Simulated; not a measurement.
# Lattice dynamics of ScAgSeS (built on the sites of a database entry of ScAgSe2), part 2 of 3

Aim: the vibrations of ScAgSeS (built on the sites of a database entry of ScAgSe2), their spectra, and whether the structure is stable.

DFT LDA, scalar-relativistic, plane waves, PAW.

So far. Step 4 (Tight relaxation): The largest force component left is 0.72 meV/Å and the pressure is -0.002 GPa, within the tolerances set. The cell now holds 18.86 Å³/atom. The relaxed cell has a = 3.720, c = 6.295 Å (conventional setting).

The structure was built from a prototype and need not be the compound's stable phase.

### 5. Zone-centre response

The zone centre comes first: it holds the modes that light can see, as far as symmetry allows. The response to a homogeneous field gives the Born charges and the dielectric tensor.

Input file input.yaml:

```yaml
crystal:
  lattice:
    - [3.7201870364, 2.7875e-06, 0.0]
    - [-1.8600959323, 3.2217750866, 0.0]
    - [0.0, 0.0, 6.2952008235]
  atoms:
    - { symbol: Sc, position: [0.0, 0.0, -0.0119218125] }
    - { symbol: Ag, position: [0.0, 0.0, 0.5090064319] }
    - { symbol: Se, position: [0.3333333333, 0.6666666667, 0.2378053191] }
    - { symbol: S, position: [0.6666666667, 0.3333333333, 0.7651100615] }
kpoints:
  mp_grid: { grid: [9, 9, 6] }
hamiltonian:
  xc: lda
scf:
  occupations: { method: fixed }
output:
  eigenvalues: true
phonons:
  method: dfpt
  dielectric: true
  rigid_motions: translations
```

On the command line:

```
$ dft run input.yaml --threads 8 --pin off --max-ram 14336MiB --backend cpu --events-out ev --progress --plain --runs-dir out
```

Numbers of over 12 decimals in the logs are rounded to 6 here.

Log:

```text
[...]
Crystal: 4 atoms, lattice volume = 75.452 Å³
Basis set: ecut = 420 eV, 1473 PW (Γ), exchange–correlation on 50×50×90 points (8 copies of the dense FFT grid, shifted against one another)
Bands: 32, of which v1, the nominal top of the filled ones, is band 26 counted from 1 (25 counted from 0)
Symmetry: 6 space group operations
k-points: 140 of 486 (irreducible under 2 space group operations, time reversal used)
[...]
SCF iter   1: F=—  HF=-15804.693851 eV  |F-HF|=—  |Δ(HF+E_count)|=         —  Δρ=7.66e-3  dr2=3.77e-2  ethr=1.77e-3  ⟨swp⟩=4.0  Hψ=13954  notcnv=0  defer=171
[...]
SCF iter  10: F=-15804.684037 eV  HF=-15804.684037 eV  |F-HF|=1.82e-11  |Δ(HF+E_count)|=  3.64e-11  Δρ=1.80e-7  dr2=3.90e-11  ethr=1.00e-12  ⟨swp⟩=10.9  Hψ=21964  notcnv=0
SCF 1 converged in 10 iterations: F = -15804.684037 eV  dr2 = 3.90e-11
[...]
NSCF: frozen V_eff on 4 k-points
DFPT response loops at Γ: preconditioner auto → Resta (q_TF=auto, 2.564 Å⁻¹)  ε∞=12.6 (no band partly filled); β = 1.00, the filter's whole step (`scf.mixing.beta` (0.50) is not read by the response loops at its default; to damp them type it under 1.00, their step now; it binds the ground state too); Broyden in place of MSR1
── the response to a field inside a basis, on 14×14×8 k-points: an SCF that follows is theirs, and a resumed run solves both again ──
Bands: 27, of which v1, the nominal top of the filled ones, is band 26 counted from 1 (25 counted from 0)
k-points: 420 of 1568 (irreducible under 2 space group operations, time reversal used)
[...]
Eigensolver: Dense (420 Hₖ)
SCF iter   1: F=—  HF=-15804.670755 eV  |F-HF|=—  |Δ(HF+E_count)|=         —  Δρ=1.92e-4  dr2=6.70e-6  ethr=1.00e-1
[...]
SCF iter   4: F=-15804.670756 eV  HF=-15804.670756 eV  |F-HF|=8.95e-10  |Δ(HF+E_count)|=   1.72e-8  Δρ=4.69e-6  dr2=1.63e-8  ethr=5.24e-10
SCF 1 converged in 4 iterations: F = -15804.670756 eV  dr2 = 1.63e-8
[...]
WARN: field response: ε∞ stands inside a basis, on 14×14×8 points; the force constants stand on the 9×9×6 k-mesh, whose period is 11.42 times the interband length at k = (0.0000, 0.0000, -0.5000), direct gap 1.345 eV, under 14: take them and everything formed from them as unconverged, and compare with a denser kpoints.mp_grid
SCF converged after 10 iterations
Free energy (F): -15804.684037 eV
[...]
Internal energy: -15804.684037 eV  (E = F + TS)
E sigma→0 (E₀):  -15804.684037 eV
Fermi energy:    11.462285 eV
[...]
--- Band table (eV; the first three rows and the last of 140) ---
  k-point 0: bands = [... 22 lower, 9.4630, 10.0781, 10.5623, 10.5623, 13.0224, 13.0224, 13.4667, 13.9408, ... 2 higher]
  k-point 1: bands = [... 22 lower, 9.2257, 9.5895, 10.8363, 10.8363, 12.9763, 12.9763, 13.3889, 14.3562, ... 2 higher]
  k-point 2: bands = [... 22 lower, 8.8845, 8.8845, 11.2643, 11.2643, 12.8711, 12.8711, 13.0933, 15.1885, ... 2 higher]
  k-point 139: bands = [... 22 lower, 8.5322, 8.8525, 10.0007, 10.0907, 12.8360, 13.1607, 14.0787, 14.6771, ... 2 higher]
--- Phonons (Γ-DFPT): 8 representative perturbations + reference, on 140 of 486 k-points (Σ response iterations 26) ---
  k mesh reduced under 2 symmetry operations, with k and −k counted as one. Each operation leaves every solved perturbation unchanged. A smaller set is not considered because the run solves the response to a homogeneous field
  ASR residual: 3.416e-5 → 0.000e0 eV/Å²; symmetrization residual: 2.469e-4 eV/Å²
  ASR residual per site (eV/Å²): 3.42e-5 9.73e-6 3.14e-5 1.67e-5
  Γ frequencies (cm⁻¹): 0.00 0.00 0.00 61.87 61.87 126.77 162.17 162.17 219.01 219.01 235.05 299.51
  ε∞ (high-frequency dielectric tensor):
       14.279134     0.000000    -0.000000
        0.000000    14.279134    -0.000000
       -0.000000     0.000000    15.082914
  ε⁰ (static dielectric tensor: ions relaxed, cell fixed):
       31.144828     0.000000    -0.000000
        0.000000    31.144828    -0.000000
       -0.000000    -0.000000    21.792447
  ε⁰ − ε∞ (ionic part):
       16.865694     0.000000    -0.000000
        0.000000    16.865694    -0.000000
       -0.000000    -0.000000     6.709533
  softest optical mode at Γ: 61.87 cm⁻¹; the repairs (sum rule, projections) moved no ω² at Γ by more than (5.03 cm⁻¹)²
  Born effective charges Z* (e; rows j = field, columns β = displacement):
    site 0:
         4.70861    0.00000   -0.00000
         0.00000    4.70861   -0.00000
        -0.00000   -0.00000    3.57997
    site 1:
         1.60254    0.00000   -0.00000
         0.00000    1.60254   -0.00000
        -0.00000   -0.00000    1.46133
    site 2:
        -3.03180   -0.00000    0.00000
        -0.00000   -3.03180    0.00000
         0.00000    0.00000   -2.38950
    site 3:
        -3.27934   -0.00000    0.00000
        -0.00000   -3.27934    0.00000
         0.00000    0.00000   -2.65181
  Z* charge neutrality: 3.336e-3 e pre-enforcement
  solved inside a basis spanned on kpoints, on 14×14×8 k-points, its susceptibility summed on 18×18×10: ε∞ is read to err by 5.4e-2, Z* by 2.4e-2 e (field_mesh: kpoints solves on kpoints); Z* is corrected for what the basis lacks
  optical modes at Γ without the LO–TO term, one row a degenerate level:
      ω (cm⁻¹)  modes    IR ((D/Å)²/amu)
         61.87      2             0.6329
        126.77      1             1.6203
        162.17      2             6.3551
        219.01      2            37.7145
        235.05      1             0.1689
        299.51      1            11.9731
  optical modes at Γ + LO–TO along q̂ = [1.0000, 0.0000, 0.0000]:
      ω (cm⁻¹)  modes    IR ((D/Å)²/amu)
         61.87      1             0.3164
         64.20      1             0.0691
        126.77      1             1.6203
        162.17      1             3.1776
        168.75      1             0.3540
        219.01      1            18.8572
        235.05      1             0.1689
        299.51      1            11.9731
        299.57      1            21.9282
  optical modes at Γ + LO–TO along q̂ = [0.0000, 1.0000, 0.0000]:
      ω (cm⁻¹)  modes    IR ((D/Å)²/amu)
         61.87      1             0.3164
         64.20      1             0.0691
        126.77      1             1.6203
        162.17      1             3.1776
        168.75      1             0.3540
        219.01      1            18.8572
        235.05      1             0.1689
        299.51      1            11.9731
        299.57      1            21.9282
  optical modes at Γ + LO–TO along q̂ = [0.0000, 0.0000, 1.0000]:
      ω (cm⁻¹)  modes    IR ((D/Å)²/amu)
         61.87      2             0.6329
        135.52      1             0.9181
        162.17      2             6.3551
        219.01      2            37.7145
        235.48      1             0.0676
        336.16      1            12.7765
```

Run time: 95 s. Hardware: 8 threads of Arm Neoverse V2, shared host; peak memory 2.9 GiB; 12 min of CPU time.

This step gave:

```yaml
sum_rule_residual_before_enforcement: 3.42e-5 eV/Å²
miss_of_the_charge_sum_rule: 0.003336 e
estimated_error_of_the_dielectric_tensor: 0.05387
estimated_error_of_the_born_charges: 0.02435 e
point_group: 3m
highest_optical_mode_at_the_zone_centre_no_lo_to_term: 299.5 cm⁻¹
lowest_optical_zone_centre_mode: 61.87 cm⁻¹
mean_high_frequency_dielectric_constant: 14.55
largest_born_charge_third_of_the_trace: 4.332 e
mean_static_dielectric_constant: 28.03
top_of_the_zone_centre_spectrum_with_the_field: 336.2 cm⁻¹
```

Without the LO-TO term. Patterns of degenerate modes are one choice out of their space. The modes at Γ (shares of kinetic energy by element, %):

| mode | frequency (cm⁻¹) | symmetry | Sc % | Ag % | Se % | S % |
| --- | --- | --- | --- | --- | --- | --- |
| 1 | 0.0 | acoustic | 17 | 41 | 30 | 12 |
| 2 | 0.0 | acoustic | 17 | 41 | 30 | 12 |
| 3 | 0.0 | acoustic | 17 | 41 | 30 | 12 |
| 4 | 61.9 | E | 18 | 58 | 15 | 8 |
| 5 | 61.9 | E | 18 | 58 | 15 | 8 |
| 6 | 126.8 | A1 | 5 | 58 | 29 | 8 |
| 7 | 162.2 | E | 26 | 1 | 55 | 19 |
| 8 | 162.2 | E | 26 | 1 | 55 | 19 |
| 9 | 219.0 | E | 39 | 0 | 0 | 61 |
| 10 | 219.0 | E | 39 | 0 | 0 | 61 |
| 11 | 235.1 | A1 | 18 | 1 | 40 | 41 |
| 12 | 299.5 | A1 | 60 | 1 | 1 | 39 |

Displacements in mode 5 (61.9 cm⁻¹), the largest set to 1:
```
Sc1  0.00 -0.87  0.00
Ag2  0.00  1.00  0.00
Se3  0.00 -0.59  0.00
S4   0.00 -0.69  0.00
```

Displacements in mode 12 (299.5 cm⁻¹), the largest set to 1:
```
Sc1  0.00  0.00  1.00
Ag2  0.00  0.00 -0.06
Se3  0.00  0.00 -0.10
S4   0.00  0.00 -0.95
```

Optical modes at the zone centre, without and with the macroscopic field of the longitudinal modes; each column is sorted by frequency, so a row need not hold one and the same mode. Modes with and without the field, by row:

| rank among optical modes | no field (cm⁻¹) | q along (1, 0, 0) (cm⁻¹) | q along (0, 0, 1) (cm⁻¹) |
| --- | --- | --- | --- |
| 1 | 61.9 | 61.9 | 61.9 |
| 2 | 61.9 | 64.2 | 61.9 |
| 3 | 126.8 | 126.8 | 135.5 |
| 4 | 162.2 | 162.2 | 162.2 |
| 5 | 162.2 | 168.8 | 162.2 |
| 6 | 219 | 219 | 219 |
| 7 | 219 | 235.1 | 219 |
| 8 | 235.1 | 299.5 | 235.5 |
| 9 | 299.5 | 299.6 | 336.2 |

Born charge (rows field, columns displacement) (e), principal values of the symmetric part by kind of site:

| atom | atoms with these values | low | middle | high | mean |
| --- | --- | --- | --- | --- | --- |
| Sc1 | 1 | 3.58 | 4.71 | 4.71 | 4.33 |
| Ag2 | 1 | 1.46 | 1.60 | 1.60 | 1.56 |
| Se3 | 1 | -3.03 | -3.03 | -2.39 | -2.82 |
| S4 | 1 | -3.28 | -3.28 | -2.65 | -3.07 |

In full for Sc1:

```
4.71 0.00 0.00
0.00 4.71 0.00
0.00 0.00 3.58
```

High-frequency dielectric tensor:

```
14.28  0.00  0.00
 0.00 14.28  0.00
 0.00  0.00 15.08
```

Static dielectric tensor (ions relaxed, fixed cell):

```
31.14  0.00  0.00
 0.00 31.14  0.00
 0.00  0.00 21.79
```

Transverse modes. Infrared lines, with heights relative to the strongest:

| position (cm⁻¹) | label | relative intensity |
| --- | --- | --- |
| 62 | E | 1.7 |
| 127 | A1 | 4.3 |
| 162 | E | 17 |
| 219 | E | 100 |
| 235 | A1 | 0.4 |
| 300 | A1 | 32 |

Before it was imposed, the acoustic sum rule was missed by 3.4e-5 eV/Å² and the charge sum rule by 0.0033 e. Small misses are needed for a sound result but don't prove that mesh and cutoff are converged. The lowest optical mode is real, 61.9 cm⁻¹.

The log warns of the k mesh: “the force constants stand on the 9×9×6 k-mesh, whose period is 11.42 times the interband length at k = (0.0000, 0.0000, -0.5000), direct gap 1.345 eV, under 14: take them and everything formed from them as unconverged”.

### 6. Phonons on a q mesh

The mesh has a single point along some directions, so zone-edge points there are not solved. Linear response on a 3×3×1 q mesh gives force constants as far as a supercell of that size would, and the tensors from the zone-centre run are typed in so that the long-range dipole term is interpolated apart.

input.yaml, the sections that differ from step 5:

```yaml
phonons:
  method: dfpt
  qmesh: [3, 3, 1]
  temperatures: { t_max: 1000, t_step: 50 }
  qpath:
    path:
      - [[0.0, 0.0, 0.0], [0.5, 0.0, 0.0], [0.33333333, 0.33333333, 0.0], [0.0, 0.0, 0.0], [0.0, 0.0, 0.5], [0.5, 0.0, 0.5], [0.33333333, 0.33333333, 0.5], [0.0, 0.0, 0.5]]
      - [[0.5, 0.0, 0.5], [0.5, 0.0, 0.0]]
      - [[0.33333333, 0.33333333, 0.5], [0.33333333, 0.33333333, 0.0]]
    npoints: 10
  non_analytic_term:
    high_frequency_dielectric_tensor: [[14.2791, 0.0, 0.0], [0.0, 14.2791, 0.0], [0.0, 0.0, 15.0829]]
    born_effective_charges:
      - { species: Sc, tensor: [[4.7086, 0.0, 0.0], [0.0, 4.7086, 0.0], [0.0, 0.0, 3.58]] }
      - { species: Ag, tensor: [[1.6025, 0.0, 0.0], [0.0, 1.6025, 0.0], [0.0, 0.0, 1.4613]] }
      - { species: Se, tensor: [[-3.0318, 0.0, 0.0], [0.0, -3.0318, 0.0], [0.0, 0.0, -2.3895]] }
      - { species: S, tensor: [[-3.2793, 0.0, 0.0], [0.0, -3.2793, 0.0], [0.0, 0.0, -2.6518]] }
    source: "zone-centre run at this cell"
# crystal, kpoints, hamiltonian, scf, output: as in step 5
```

Log:

```text
Warning: phonons: the dynamical matrix that this run interpolates holds no multipole term above the dipole-dipole one, and a site of this crystal is no centre of inversion, so its interpolated transverse optical and acoustic branches and sound speeds can stay off near Gamma, and the density of states and the thermodynamics with them. What a run solves at a wave vector of phonons.qpoints, Gamma apart, where the deck admits one, is free of this, and under fd what a larger phonons.supercell samples
[...]
Crystal: 4 atoms, lattice volume = 75.452 Å³
Basis set: ecut = 420 eV, 1473 PW (Γ), exchange–correlation on 50×50×90 points (8 copies of the dense FFT grid, shifted against one another)
Bands: 32, of which v1, the nominal top of the filled ones, is band 26 counted from 1 (25 counted from 0)
Symmetry: 6 space group operations
k-points: 62 of 486 (time reversal used)
[...]
SCF iter   1: F=—  HF=-15804.693858 eV  |F-HF|=—  |Δ(HF+E_count)|=         —  Δρ=7.67e-3  dr2=3.77e-2  ethr=1.77e-3  ⟨swp⟩=4.0  Hψ=6193  notcnv=0  defer=77
[...]
SCF iter  11: F=-15804.684037 eV  HF=-15804.684037 eV  |F-HF|=5.46e-12  |Δ(HF+E_count)|=  1.82e-12  Δρ=7.24e-8  dr2=6.50e-12  ethr=1.00e-12  ⟨swp⟩=10.2  Hψ=9402  notcnv=0
SCF 1 converged in 11 iterations: F = -15804.684037 eV  dr2 = 6.50e-12
[...]
DFPT response loops at q = (0, 0, 0) (fractional): preconditioner auto → Resta (q_TF=auto, 2.564 Å⁻¹)  ε∞=12.6 (no band partly filled); β = 1.00, the filter's whole step (`scf.mixing.beta` (0.50) is not read by the response loops at its default; to damp them type it under 1.00, their step now; it binds the ground state too); Broyden in place of MSR1
[...]
SCF converged after 11 iterations
Free energy (F): -15804.684037 eV
[...]
Internal energy: -15804.684037 eV  (E = F + TS)
E sigma→0 (E₀):  -15804.684037 eV
Fermi energy:    11.462285 eV
[...]
--- Band table (eV; the first three rows and the last of 62) ---
  k-point 0: bands = [... 22 lower, 9.4630, 10.0781, 10.5623, 10.5623, 13.0224, 13.0224, 13.4667, 13.9408, ... 2 higher]
  k-point 1: bands = [... 22 lower, 9.2257, 9.5895, 10.8363, 10.8363, 12.9763, 12.9763, 13.3889, 14.3562, ... 2 higher]
  k-point 2: bands = [... 22 lower, 8.8845, 8.8845, 11.2643, 11.2643, 12.8711, 12.8711, 13.0933, 15.1885, ... 2 higher]
  k-point 61: bands = [... 22 lower, 8.2249, 8.2295, 10.1311, 10.2584, 13.1945, 13.5099, 13.6134, 15.3522, ... 2 higher]
--- Phonons (Γ-DFPT): 8 representative perturbations + reference (Σ response iterations 26) ---
  ASR residual: 3.776e-5 → 0.000e0 eV/Å²; symmetrization residual: 1.350e-5 eV/Å²
  ASR residual per site (eV/Å²): 1.03e-5 3.22e-5 1.89e-5 3.78e-5
[...]
--- Phonons (arbitrary-q DFPT): 3 irreducible q on the 3×3×1 mesh ---
  q = [0.0000, 0.0000, 0.0000] (star 1, of the zone-centre solve; hermiticity 2.53e-6, symmetrization 5.92e-7): -0.00 0.00 0.00 61.87 61.87 126.77 162.17 162.17 219.01 219.01 235.05 299.51
  q = [0.0000, 0.3333, 0.0000] (star 6, 12 solved perturbations in 4968 linear systems a pass and spin channel, the states on 486 of 486 k-point pairs; hermiticity 2.70e-6, symmetrization 1.24e-6): 39.82 53.55 77.45 109.94 114.38 155.07 165.28 208.00 217.78 221.52 257.16 306.53
[...]
sum rule: each row above includes the acoustic sum rule's correction from the zone centre's row sums; it moved no ω² by more than (0.57 cm⁻¹)²
  mesh force constants: q→R imaginary residual 0.00e0; ASR residual 3.776e-5 → 0.000e0 eV/Å²; symmetrization residual 7.105e-15 eV/Å²
  interpolated dispersion: 94 rows × 12 modes
  density of states and harmonic sums: on the 21×21×10 q-mesh, interpolated from the force constants of a 3×3×1 supercell (with the dipole–dipole term of supplied tensors)
  largest difference from the sums on the solved wave vectors: F 9.19e-2 eV, S 1.20e-4 and C_V 2.76e-5 eV/K
  zero-point energy: 0.119196 eV/cell   skipped modes (ω ≤ 0): 8, of them read as no rigid motion or as one in doubt: 5 (1.224e-2 modes/cell left out, lowest -12.52 cm⁻¹)   left out of the sums: 1.08e-3 of the cell's modes: C_V's classical limit lies that fraction below 3 k_B per atom; for a crystal, a wire or a layer, F and S can be off by more, and a phonons.interpolated_qmesh denser along its periods is the remedy for the sampling
```

Elapsed: 4 min, on 8 threads; peak memory 2.9 GiB.

Numbers from this step:

```yaml
sum_rule_residual_before_enforcement: 3.78e-5 eV/Å²
lowest_mode_on_the_q_mesh_acoustic_modes_at_gamma_apart: 39.82 cm⁻¹
highest_frequency_at_a_solved_wavevector_no_lo_to_term_at_gamma: 306.5 cm⁻¹
```

(Continued in part 3 of 3.)

[Logs are printed without paths, hosts, clocks, repeated set-up lines and the standing remarks that a program may print on its own settings, such as how far it seeks lower states.]

[Hosts, paths, dates, database ids (printed as entryN), source tags and the programs' standing remarks are cut or masked in the printed files.]
